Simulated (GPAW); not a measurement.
**1,4-diisocyanobenzene between two Ni chains: transmission at several levels**

Wanted: the zero-bias transmission of 1,4-diisocyanobenzene between two Ni chains on a ladder of levels, with run times.

Main program and level: GPAW 26.7.0; GPAW LCAO, PAW setups; Landauer transmission from Green's functions with principal layers (ASE), zero bias.

## (1) The starting structure

The cell holds 28 atoms: 14 Ni, 8 C, 2 N and 4 H. Its edges and angles: a = 10.816 Å, b = 9.000 Å, c = 39.836 Å, α = 90.0°, β = 90.0°, γ = 90.0°. Regions: left lead, 7 atoms (7 Ni); channel, 14 atoms (8 C, 2 N and 4 H); right lead, 7 atoms (7 Ni). Vacuum lies along a and b. The structure is stacked along c, and the current runs across the ab planes.

## (2) GPAW, dzp

The script solves lead and junction separately, takes H and S in the orbital basis, and joins semi-infinite leads through their self-energies; the dzp basis is the working standard.

Contents of run.py:

```python
import json
import numpy as np
from ase import Atoms
from ase.transport.calculators import TransportCalculator
from gpaw import GPAW, FermiDirac
from gpaw.lcao.tools import get_lcao_hamiltonian
from scipy.linalg import eigh

# The junction with lead layers at both ends, along the third cell vector
device = Atoms(
    ['Ni', 'Ni', 'Ni', 'Ni', 'Ni', 'Ni', 'Ni', 'C', 'N', 'C', 'H', 'H', 'C', 'C', 'C', 'C', 'H', 'H', 'C', 'N', 'C', 'Ni', 'Ni', 'Ni', 'Ni', 'Ni', 'Ni', 'Ni'],
    positions=[
        [5.40801, 4.50000, 1.08000],
        [5.40801, 4.50000, 3.24000],
        [5.40801, 4.50000, 5.40000],
        [5.40801, 4.50000, 7.56000],
        [5.40801, 4.50000, 9.72000],
        [5.40801, 4.50000, 11.88000],
        [5.40801, 4.50000, 14.04000],
        [5.40801, 4.50000, 15.98000],
        [5.40801, 4.50000, 17.15178],
        [5.40801, 4.50000, 18.54006],
        [3.25000, 4.49999, 18.67143],
        [7.56602, 4.50001, 18.67143],
        [6.62769, 4.50000, 19.22032],
        [4.18833, 4.50000, 19.22032],
        [6.62769, 4.49999, 20.61540],
        [4.18833, 4.50000, 20.61540],
        [7.56601, 4.50000, 21.16430],
        [3.25001, 4.50000, 21.16430],
        [5.40801, 4.50000, 21.29567],
        [5.40801, 4.50000, 22.68394],
        [5.40801, 4.50000, 23.85572],
        [5.40801, 4.50000, 25.79572],
        [5.40801, 4.50000, 27.95572],
        [5.40801, 4.50000, 30.11572],
        [5.40801, 4.50000, 32.27572],
        [5.40801, 4.50000, 34.43572],
        [5.40801, 4.50000, 36.59572],
        [5.40801, 4.50000, 38.75572]],
    cell=[[10.81602, 0.0, 0.0], [0.0, 9.0, 0.0], [0.0, 0.0, 39.83572]],
    pbc=True,
    magmoms=[1.0, 1.0, 1.0, 1.0, 1.0, 1.0, 1.0, 0.0, 0.0, 0.0, 0.0, 0.0, 0.0, 0.0, 0.0, 0.0, 0.0, 0.0, 0.0, 0.0, 0.0, 1.0, 1.0, 1.0, 1.0, 1.0, 1.0, 1.0])

# One principal layer of the lead: the first 5 atoms of the device
lead = Atoms(
    ['Ni', 'Ni', 'Ni', 'Ni', 'Ni'],
    positions=[
        [5.40801, 4.50000, 1.08000],
        [5.40801, 4.50000, 3.24000],
        [5.40801, 4.50000, 5.40000],
        [5.40801, 4.50000, 7.56000],
        [5.40801, 4.50000, 9.72000]],
    cell=[[10.81602, 0.0, 0.0], [0.0, 9.0, 0.0], [0.0, 0.0, 10.8]],
    pbc=True,
    magmoms=[1.0, 1.0, 1.0, 1.0, 1.0])

settings = dict(mode='lcao', basis='dzp', xc='PBE', h=0.18,
                occupations=FermiDirac(0.1), maxiter=250,
                mixer=dict(beta=0.05, nmaxold=8, weight=100.0),
                convergence=dict(density=0.0001))
energies = np.arange(-2, 2 + 1e-9, 0.05)
eta = 0.0001
n1, n2 = 1, 1
# k and -k transmit alike, so half of the mesh across the current serves
mesh = [(i, j) for i in range(n1) for j in range(n2) if (i, j) <= (-i % n1, -j % n2)]
weights = np.array([1 if (i, j) == (-i % n1, -j % n2) else 2 for i, j in mesh]) / (n1 * n2)

# [... helper functions left out ...]
fermi_lead = ground_state(lead, (1, 1, 11), 'lead.txt')
fermi_device = ground_state(device, (1, 1, 2), 'device.txt')
# [... loop over the mesh left out, but for ...]
        # Shift the lead onto the potential of the device's first layer
        shift = ((H[:, 0, 0] - H0[:, 0, 0]) / S0[0, 0]).real.mean()
# [...]
kT = 8.617333e-5 * 300
bias = [0.1, 0.2, 0.5, 1.0, 1.5, 2.0]
# [... integrals and printing left out ...]
```

Run with:

```sh
> OMP_NUM_THREADS=1 OPENBLAS_NUM_THREADS=1 python run.py
```

The log of the run:

```text
basis functions: device 528, principal layer 135
Fermi level: lead -3.6400 eV, device -3.2138 eV; lead shifted by -0.0046 eV
largest coupling past the next layer 1.00e-05 eV, largest misfit of the first layer 0.150 eV
  E-E_F (eV)   T up        T down      [channel counts left out]
    -2.000    2.9403e-02  1.4771e-06
    -1.950    3.0914e-02  1.4957e-06
    -1.900    3.2752e-02  1.6929e-06
    -1.850    3.5361e-02  2.8822e-02
    -1.800    3.9038e-02  2.4116e-02
    -1.750    4.3544e-02  2.5592e-02
    -1.700    4.9140e-02  2.6615e-02
    -1.650    5.4916e-02  2.5774e-02
    -1.600    6.0149e-02  2.4828e-02
    -1.550    6.4215e-02  2.5376e-02
    -1.500    6.7014e-02  2.8275e-02
    -1.450    6.9093e-02  3.4245e-02
    -1.400    7.1455e-02  4.4064e-02
    -1.350    7.5310e-02  5.6666e-02
    -1.300    8.1983e-02  7.7531e-02
    -1.250    9.2998e-02  9.5966e-02
[...]
1.650    4.7275e-07  5.2774e-07
     1.700    5.5768e-07  6.7496e-07
     1.750    6.5504e-07  8.4844e-07
     1.800    7.6662e-07  1.0506e-06
     1.850    8.8969e-07  1.3461e-06
     1.900    1.0523e-06  1.5513e-06
     1.950    1.2511e-05  1.9033e-06
     2.000    2.9719e-01  2.1970e-06
conductance at 300 K: 0.11692 G0 a cell; thermopower -2.753 uV/K
current from the zero-bias T(E) at 0.1 V: 0.90642 uA
current from the zero-bias T(E) at 0.2 V: 1.8158 uA
current from the zero-bias T(E) at 0.5 V: 4.5818 uA
current from the zero-bias T(E) at 1.0 V: 9.2402 uA
current from the zero-bias T(E) at 1.5 V: 12.524 uA
current from the zero-bias T(E) at 2.0 V: 15.999 uA
```

Elapsed: 21 min, on 1 thread of Arm Neoverse V1, shared host; peak memory 2.8 GiB.

Numbers from this step:

```yaml
conductance: 0.1169 G₀
largest_coupling_past_the_next_principal_layer: 1.00e-5 eV
largest_misfit_of_the_first_principal_layer: 0.1503 eV
shift_that_aligns_the_lead: -0.004609 eV
basis_functions_of_the_junction: 528
basis_functions_of_a_principal_layer: 135
transmission_at_the_fermi_level_spin_up: 1.75e-7
transmission_at_the_fermi_level_spin_down: 0.2334
```

Each spin. The transmission, zone mean by energy, zero at the Fermi level:

```csv
energy (eV),"T, spin up","T, spin down"
-2.00,0.0294,1.5e-6
-1.85,0.0354,0.0288
-1.70,0.0491,0.0266
-1.60,0.0601,0.0248
-1.45,0.0691,0.0342
-1.30,0.0820,0.0775
-1.15,0.136,0.120
-1.05,0.211,0.126
-0.95,0.270,0.129
-0.90,0.260,0.134
-0.75,0.135,0.160
-0.60,8.8e-7,0.191
-0.50,5.7e-7,0.204
-0.35,3.8e-7,0.216
-0.20,2.7e-7,0.222
-0.05,2.0e-7,0.229
0.00,1.8e-7,0.233
0.05,1.6e-7,0.238
0.20,1.0e-7,0.256
0.35,6.0e-8,0.271
0.50,2.7e-8,0.268
0.60,1.2e-8,0.201
0.75,0,1.7e-7
0.90,1.7e-9,3.5e-8
1.05,2.2e-8,0
1.15,4.9e-8,0
1.30,1.2e-7,2.9e-8
1.45,2.3e-7,1.5e-7
1.60,4.0e-7,4.0e-7
1.70,5.6e-7,6.7e-7
1.85,8.9e-7,1.3e-6
2.00,0.297,2.2e-6
```

Not self-consistent under bias; the bias window is split evenly. The current through one cell, from the zero-bias transmission by bias:

```csv
bias (V),"current through one cell, from the zero-bias transmission (μA)"
0.100,0.906
0.200,1.82
0.500,4.58
1.000,9.24
1.500,12.5
2.000,16.0
```

The transmission of the three most open eigenchannels by energy, zero at the Fermi level:

```csv
energy (eV),channel 1 up,channel 2 up,channel 3 up,channel 1 down,channel 2 down,channel 3 down
-2.00,0.0293,6.4e-5,3.4e-6,1.5e-6,0,0
-1.85,0.0353,8.1e-5,3.4e-6,0.0288,6.7e-5,1.5e-6
-1.70,0.0490,1.2e-4,3.5e-6,0.0265,8.4e-5,1.6e-6
-1.50,0.0668,1.7e-4,4.1e-6,0.0282,7.6e-5,1.7e-6
-1.35,0.0751,2.0e-4,5.7e-6,0.0565,1.5e-4,3.2e-6
-1.20,0.110,3.2e-4,9.2e-6,0.111,2.8e-4,4.1e-6
-1.05,0.210,7.4e-4,1.6e-5,0.125,3.1e-4,5.2e-6
-0.90,0.259,9.7e-4,3.4e-5,0.134,3.1e-4,5.9e-6
-0.70,0.0743,2.3e-4,2.0e-6,0.169,3.5e-4,6.6e-6
-0.55,6.9e-7,1.0e-12,0,0.197,3.7e-4,5.9e-6
-0.40,4.3e-7,0,0,0.212,3.5e-4,5.0e-6
-0.25,3.0e-7,0,0,0.220,3.1e-4,4.3e-6
-0.10,2.2e-7,0,0,0.226,2.7e-4,3.5e-6
0.00,1.8e-7,0,0,0.233,2.4e-4,3.9e-6
0.10,1.4e-7,0,0,0.244,2.3e-4,5.4e-6
0.25,8.7e-8,2.0e-12,0,0.262,1.9e-4,9.1e-6
0.40,4.8e-8,5.0e-12,0,0.273,1.4e-4,3.6e-6
0.55,1.9e-8,1.7e-11,0,0.250,7.5e-5,4.3e-7
0.70,2.1e-9,2.1e-10,0,1.7e-7,2.8e-8,7.7e-11
0.90,9.7e-10,7.1e-10,0,3.5e-8,5.3e-10,6.9e-12
1.05,2.2e-8,4.4e-11,0,0,0,0
1.20,6.8e-8,2.1e-11,0,0,0,0
1.35,1.5e-7,1.4e-11,0,5.8e-8,1.0e-9,0
1.50,2.8e-7,1.1e-11,0,2.2e-7,4.3e-10,0
1.70,5.6e-7,9.6e-12,1.8e-12,6.7e-7,2.6e-10,0
1.85,8.9e-7,2.2e-9,1.4e-10,1.3e-6,6.2e-8,2.3e-10
2.00,0.295,0.00179,1.4e-6,2.2e-6,9.1e-9,2.3e-10
```

Site moment by element, in μB:

```csv
element,atoms,mean,spread (r.m.s.),least,largest
Ni,14,1.14,0.13,0.82,1.21
C,8,-0.01,0.01,-0.02,0.00
N,2,0.00,0.00,0.00,0.00
H,4,0.00,0.00,0.00,0.00
```

The atoms farthest from the mean of their element:

```csv
atom,"x, y, z (Å)",site moment (μB)
Ni22,"5.41, 4.50, 25.80",0.82
Ni7,"5.41, 4.50, 14.04",0.82
Ni3,"5.41, 4.50, 5.40",1.21
Ni26,"5.41, 4.50, 34.44",1.21
Ni1,"5.41, 4.50, 1.08",1.20
Ni28,"5.41, 4.50, 38.76",1.20
Ni25,"5.41, 4.50, 32.28",1.19
Ni4,"5.41, 4.50, 7.56",1.19
```

Couplings past the next layer reach 1.0e-5 eV, small enough to drop; the matrix elements of the cell's first layer differ from the bulk lead's by up to 0.15 eV. That layer keeps its own values in the calculation, and only beyond it is the lead taken as perfect. The Fermi levels of lead and junction count from different zeros of potential, one for each periodic cell; with both set to zero, the small remaining shift is what aligns them. By hand: G = 0.1169 × 77.48 μS = 9.06 μS, a resistance of 110 kΩ; at 0.1 V a linear junction would pass 0.906 μA, and the integral over the bias window gives 0.906 μA.

## (3) Single-zeta polarised basis

The second zeta is dropped, the polarisation orbitals stay.

Edit run.py of step 2 so:

```diff
@@ -57,3 +57,3 @@
 
-settings = dict(mode='lcao', basis='dzp', xc='PBE', h=0.18,
+settings = dict(mode='lcao', basis='szp(dzp)', xc='PBE', h=0.18,
                 occupations=FermiDirac(0.1), maxiter=250,
```

The log of the run:

```text
gpaw.KohnShamConvergenceError
```

The job ended after 37 min (1 thread; peak memory 2.7 GiB).

The run stopped without converging, so none of its numbers is a property of the system.

## (4) GPAW, sz: basis = "sz(dzp)"

One function for each valence shell of the setup, as for a first survey of a large system.

Edit run.py of step 3 so:

```diff
@@ -57,3 +57,3 @@
 
-settings = dict(mode='lcao', basis='szp(dzp)', xc='PBE', h=0.18,
+settings = dict(mode='lcao', basis='sz(dzp)', xc='PBE', h=0.18,
                 occupations=FermiDirac(0.1), maxiter=250,
```

The log of the run:

```text
basis functions: device 212, principal layer 60
Fermi level: lead -3.3252 eV, device -3.3304 eV; lead shifted by -0.0258 eV
largest coupling past the next layer 1.02e-05 eV, largest misfit of the first layer 0.565 eV
  E-E_F (eV)   T up        T down      [channel counts left out]
    -2.000    4.9230e-02  3.0658e-07
    -1.950    5.4946e-02  3.0097e-07
    -1.900    6.1174e-02  4.3000e-07
    -1.850    6.7134e-02  4.4232e-02
    -1.800    7.1912e-02  1.8411e-02
    -1.750    7.5063e-02  1.9524e-02
    -1.700    7.6809e-02  2.8755e-02
    -1.650    7.7990e-02  4.3784e-02
    -1.600    7.9696e-02  5.9976e-02
    -1.550    8.2946e-02  7.3498e-02
    -1.500    8.8514e-02  8.5691e-02
    -1.450    9.6801e-02  1.0014e-01
    -1.400    1.0759e-01  1.1923e-01
    -1.350    1.1969e-01  1.4262e-01
    -1.300    1.3084e-01  1.6736e-01
    -1.250    1.3851e-01  1.8901e-01
[...]
1.650    9.8718e-01  1.0006e+00
     1.700    9.9692e-01  9.9946e-01
     1.750    1.0000e+00  9.9444e-01
     1.800    9.9969e-01  9.8701e-01
     1.850    9.9724e-01  9.7830e-01
     1.900    9.9291e-01  9.6901e-01
     1.950    9.8638e-01  9.5949e-01
     2.000    9.7706e-01  9.4986e-01
conductance at 300 K: 0.33824 G0 a cell; thermopower -7.717 uV/K
current from the zero-bias T(E) at 0.1 V: 2.629 uA
current from the zero-bias T(E) at 0.2 V: 5.3043 uA
current from the zero-bias T(E) at 0.5 V: 13.773 uA
current from the zero-bias T(E) at 1.0 V: 27.916 uA
current from the zero-bias T(E) at 1.5 V: 36.195 uA
current from the zero-bias T(E) at 2.0 V: 40.311 uA
```

Run time: 23 min. Hardware: 1 thread; peak memory 2.6 GiB.

Numbers from this step:

| Item | Value |
| --- | --- |
| conductance | 0.3382 G₀ |
| largest coupling past the next principal layer | 1.02e-5 eV |
| largest misfit of the first principal layer | 0.5648 eV |
| shift that aligns the lead | -0.02578 eV |
| basis functions of the junction | 212 |
| basis functions of a principal layer | 60 |
| transmission at the Fermi level, spin up | 2.16e-7 |
| transmission at the Fermi level, spin down | 0.6693 |

Each spin. Transmission, zone mean against energy, zero at the Fermi level:

```csv
energy (eV),"T, spin up","T, spin down"
-2.00,0.0492,3.1e-7
-1.90,0.0612,4.3e-7
-1.80,0.0719,0.0184
-1.70,0.0768,0.0288
-1.55,0.0829,0.0735
-1.45,0.0968,0.100
-1.35,0.120,0.143
-1.25,0.139,0.189
-1.15,0.141,0.216
-1.05,0.142,0.240
-0.95,0.146,0.287
-0.90,0.124,0.321
-0.80,0.0231,0.389
-0.70,3.2e-7,0.426
-0.60,2.7e-7,0.434
-0.50,2.5e-7,0.448
-0.40,2.4e-7,0.493
-0.25,2.3e-7,0.581
-0.15,2.2e-7,0.614
-0.05,2.2e-7,0.642
0.00,2.2e-7,0.669
0.05,2.1e-7,0.712
0.15,2.1e-7,0.833
0.25,2.0e-7,0.929
0.40,1.8e-7,0.953
0.50,1.7e-7,0.987
0.60,1.6e-7,0.594
0.70,1.5e-7,0.00135
0.80,1.3e-7,2.4e-7
0.90,1.2e-7,2.1e-7
1.05,1.0e-7,1.7e-7
1.15,9.1e-8,1.5e-7
1.25,7.9e-8,1.2e-7
1.35,0.218,1.2e-7
1.45,0.699,1.00
1.55,0.918,0.990
1.70,0.997,0.999
1.80,1.000,0.987
1.90,0.993,0.969
2.00,0.977,0.950
```

Not self-consistent under bias; the bias window is split evenly. Current through one cell, from the zero-bias transmission against bias:

```csv
bias (V),"current through one cell, from the zero-bias transmission (μA)"
0.100,2.63
0.200,5.30
0.500,13.8
1.000,27.9
1.500,36.2
2.000,40.3
```

Transmission of the three most open eigenchannels against energy, zero at the Fermi level:

```csv
energy (eV),channel 1 up,channel 2 up,channel 3 up,channel 1 down,channel 2 down,channel 3 down
-2.0000,0.0491,9.3e-5,1.2e-6,3.1e-7,0,0
-1.7500,0.0749,1.4e-4,1.1e-6,0.0195,6.8e-5,2.8e-7
-1.5000,0.0884,1.3e-4,1.6e-6,0.0855,1.8e-4,5.3e-7
-1.2500,0.138,2.6e-4,3.3e-6,0.189,2.6e-4,7.6e-7
-1.0000,0.146,3.0e-4,6.3e-6,0.260,2.4e-4,1.2e-6
-0.7500,0.00435,5.7e-6,3.4e-7,0.413,2.8e-4,1.5e-6
-0.5000,2.5e-7,0,0,0.448,2.1e-4,1.5e-6
-0.2500,2.3e-7,0,0,0.581,1.8e-4,1.4e-6
0.0000,2.2e-7,0,0,0.669,1.2e-4,1.2e-6
0.2500,2.0e-7,2.6e-12,0,0.929,1.2e-4,1.3e-6
0.5000,1.7e-7,0,0,0.987,4.5e-5,3.5e-7
0.7500,1.4e-7,0,0,2.5e-7,1.5e-9,0
1.0000,1.1e-7,0,0,1.8e-7,8.9e-12,0
1.2500,7.8e-8,5.3e-10,1.5e-10,1.2e-7,8.4e-11,3.3e-12
1.5000,0.829,0.00561,4.7e-8,0.983,0.00543,7.7e-8
1.7500,0.997,0.00261,2.0e-8,0.992,0.00281,3.7e-8
2.0000,0.975,0.00210,1.9e-9,0.948,0.00200,8.5e-9
```

Site moment by element, in μB:

```csv
element,atoms,mean,spread (r.m.s.),least,largest
Ni,14,1.30,0.10,1.06,1.35
C,8,-0.02,0.01,-0.04,-0.01
N,2,-0.01,0.00,-0.01,-0.01
H,4,0.00,0.00,0.00,0.00
```

The atoms farthest from the mean of their element:

```csv
atom,"x, y, z (Å)",site moment (μB)
Ni7,"5.41, 4.50, 14.04",1.06
Ni22,"5.41, 4.50, 25.80",1.06
Ni5,"5.41, 4.50, 9.72",1.35
Ni24,"5.41, 4.50, 30.12",1.35
Ni2,"5.41, 4.50, 3.24",1.35
Ni27,"5.41, 4.50, 36.60",1.35
Ni3,"5.41, 4.50, 5.40",1.34
Ni26,"5.41, 4.50, 34.44",1.34
```

The conductance, 0.338 G₀, lies 189 % above that of the dzp run. The first layer now differs from the lead by 0.56 eV after a shift of -0.026 eV, a far poorer match of lead and junction than at the start, whatever the conductance shows.

## (5) revPBE in the dzp basis: xc = "revPBE"

Back in the dzp basis, the functional changes from PBE to revPBE, to set the spread between functionals beside that between bases.

Edit run.py of step 4 so:

```diff
@@ -57,3 +57,3 @@
 
-settings = dict(mode='lcao', basis='sz(dzp)', xc='PBE', h=0.18,
+settings = dict(mode='lcao', basis='dzp', xc='revPBE', h=0.18,
                 occupations=FermiDirac(0.1), maxiter=250,
```

The log of the run:

```text
basis functions: device 528, principal layer 135
Fermi level: lead -3.5094 eV, device -3.0897 eV; lead shifted by -0.0046 eV
largest coupling past the next layer 9.86e-06 eV, largest misfit of the first layer 0.154 eV
  E-E_F (eV)   T up        T down      [channel counts left out]
    -2.000    2.8842e-02  1.4757e-06
    -1.950    3.0132e-02  1.4936e-06
    -1.900    3.1891e-02  1.6205e-06
[...]
1.950    1.5035e-06  2.5932e-06
     2.000    1.6523e-01  3.0045e-06
conductance at 300 K: 0.11459 G0 a cell; thermopower -2.905 uV/K
current from the zero-bias T(E) at 0.1 V: 0.88872 uA
current from the zero-bias T(E) at 0.2 V: 1.7827 uA
current from the zero-bias T(E) at 0.5 V: 4.5343 uA
current from the zero-bias T(E) at 1.0 V: 9.3051 uA
current from the zero-bias T(E) at 1.5 V: 12.652 uA
current from the zero-bias T(E) at 2.0 V: 16.126 uA
```

It took 19 min on 1 thread; peak memory 2.8 GiB.

Numbers from this step:

```yaml
conductance: 0.1146 G₀
largest_coupling_past_the_next_principal_layer: 9.86e-6 eV
largest_misfit_of_the_first_principal_layer: 0.1538 eV
shift_that_aligns_the_lead: -0.004597 eV
basis_functions_of_the_junction: 528
basis_functions_of_a_principal_layer: 135
transmission_at_the_fermi_level_spin_up: 1.45e-7
transmission_at_the_fermi_level_spin_down: 0.2284
```

The conductance, 0.115 G₀, lies 2.0 % below that of the dzp run.

## (6) Cost and result by level

Times are for 1 thread of Arm Neoverse V1, shared host. The series side by side:

```csv
no.,run,conductance (G₀),time,memory (GiB)
1,dzp,0.1169,21 min,2.8
2,sz,0.3382,23 min,2.6
3,dzp revPBE,0.1146,19 min,2.8
```

## (7) Comparison

The curves are compared point by point over the common energies.

This step: comparison of transmission and cost over codes and levels (GPAW 26.7.0).

Ladder, by row:

```csv
step,code,T at the Fermi level (sum over the listed spins),conductance (G0),r.m.s. T(E) from the first,wall time (s),peak memory (GiB),threads
dzp,GPAW,0.2334,0.1169,0,1271,2.78,1
sz,GPAW,0.6693,0.3382,0.7899,1386,2.62,1
dzp-revPBE,GPAW,0.2284,0.1146,0.01609,1137,2.79,1
```

Table of transmission, zone mean, sum over the listed spins by energy, zero at the Fermi level:

```csv
energy (eV),dzp,sz,dzp-revPBE
-2.000,0.0294,0.0492,0.0288
-1.800,0.0632,0.0903,0.0644
-1.600,0.0850,0.140,0.0840
-1.400,0.116,0.227,0.114
-1.200,0.221,0.346,0.227
-1.000,0.377,0.406,0.388
-0.950,0.399,0.434,0.404
-0.800,0.330,0.412,0.328
-0.600,0.191,0.434,0.196
-0.400,0.213,0.493,0.219
-0.200,0.222,0.600,0.221
0.000,0.233,0.669,0.228
0.200,0.256,0.890,0.256
0.400,0.273,0.953,0.281
0.450,0.273,0.959,0.283
0.500,0.268,0.987,0.279
0.600,0.201,0.594,0.216
0.800,8.7e-8,3.7e-7,7.3e-8
1.000,1.6e-8,2.9e-7,2.4e-8
1.200,6.4e-8,2.2e-7,1.1e-7
1.400,2.8e-7,0.518,4.2e-7
1.600,8.0e-7,1.96,1.1e-6
1.700,1.2e-6,2.00,1.7e-6
1.800,1.8e-6,1.99,2.4e-6
2.000,0.297,1.93,0.165
```

[end of part 1 of 2]

[Logs are printed without paths, hosts, clocks, repeated set-up lines and the standing remarks that a program may print on its own settings, such as how far it seeks lower states.]

[Hosts, paths, dates, database ids (printed as entryN), source tags and the programs' standing remarks are cut or masked in the printed files.]
